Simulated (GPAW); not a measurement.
# In chain with a Cl atom bridging one bond: current against bias, fitted and tested on a withheld row

System: In chain with a Cl atom bridging one bond, 10 In and 1 Cl in the cell. Cell as run: a = 9.000, b = 9.000, c = 29.700 Å, angles 90.0, 90.0, 90.0°, 11 atoms. From the study “An In chain with a Cl atom bridging one bond: transmission at several levels”.

Method: GPAW LCAO, PAW setups; Landauer transmission from Green's functions with principal layers (ASE), zero bias; GPAW LCAO, PAW setups; Landauer transmission from Green's functions with principal layers (ASE), zero bias (GPAW 26.7.0). Settings shared by all rows: DZP basis, PBE, grid spacing 0.2 Å, smearing width 0.1 eV, energies (-3, 3, 0.075) eV, broadening 0.0001 eV, 1×1×3 SCF mesh, 13 k-points along the leads, period 8.85 Å, temperature 300 K. The geometry was built from estimated bond lengths and not relaxed, so the numbers describe this model structure. The run had no spin polarisation, so a magnetic state, which chains and small molecules with open shells often have, wasn't tested. Spin-orbit coupling is left out, which matters for the heavy atoms here. The currents use the zero-bias T(E) throughout, which holds only while the bias is small against the distance to the nearest feature.

Current through one cell, from the zero-bias transmission. not self-consistent under bias; the bias window is split evenly.

The table, with one value held back:

```csv
bias (V),current (μA)
0.1,8.9
0.2,17.7
0.5,?
1,85.5
1.5,127.0
2,166.3
```

Fit the rows given and predict the current at bias = 0.5 V.

**Law.** With a transmission fixed at zero bias and a window split evenly, the current is odd in the bias: the first term is the conductance and the next ones follow the change of the transmission across the window. In symbols, I = c1 V + c3 V³ + c5 V⁵, with current in μA.

**Fit.** Least squares on 5 rows gives c1 = 86.702, c3 = -1.0058 and c5 = 0.030053.

```csv
bias (V),computed,fit,computed − fit
0.1,8.9,8.67,0.23
0.2,17.7,17.33,0.37
1,85.5,85.73,-0.23
1.5,127.0,126.89,0.11
2,166.3,166.32,-0.02
```

In this fit the linear term is a conductance of 1.12 G₀ (G₀ = 77.48 μS).

**Prediction.** At bias = 0.5 V the law predicts 43.23 μA. The computed value is 43.3 μA, within one unit of its last digit of the prediction. The row lies between fitted rows, so this is an interpolation. The miss is of the size of the rounding of the printed values.

Run time: 45 s on 1 thread of Arm Neoverse V1, shared host (GPAW, transmission, PBE, LCAO, In10Cl, 11 atoms, k-mesh 1×1×3, basis dzp, transverse mesh 1×1).

[Logs are printed without paths, hosts, clocks, repeated set-up lines and the standing remarks that a program may print on its own settings, such as how far it seeks lower states.]

[Hosts, paths, dates, database ids (printed as entryN), source tags and the programs' standing remarks are cut or masked in the printed files.]
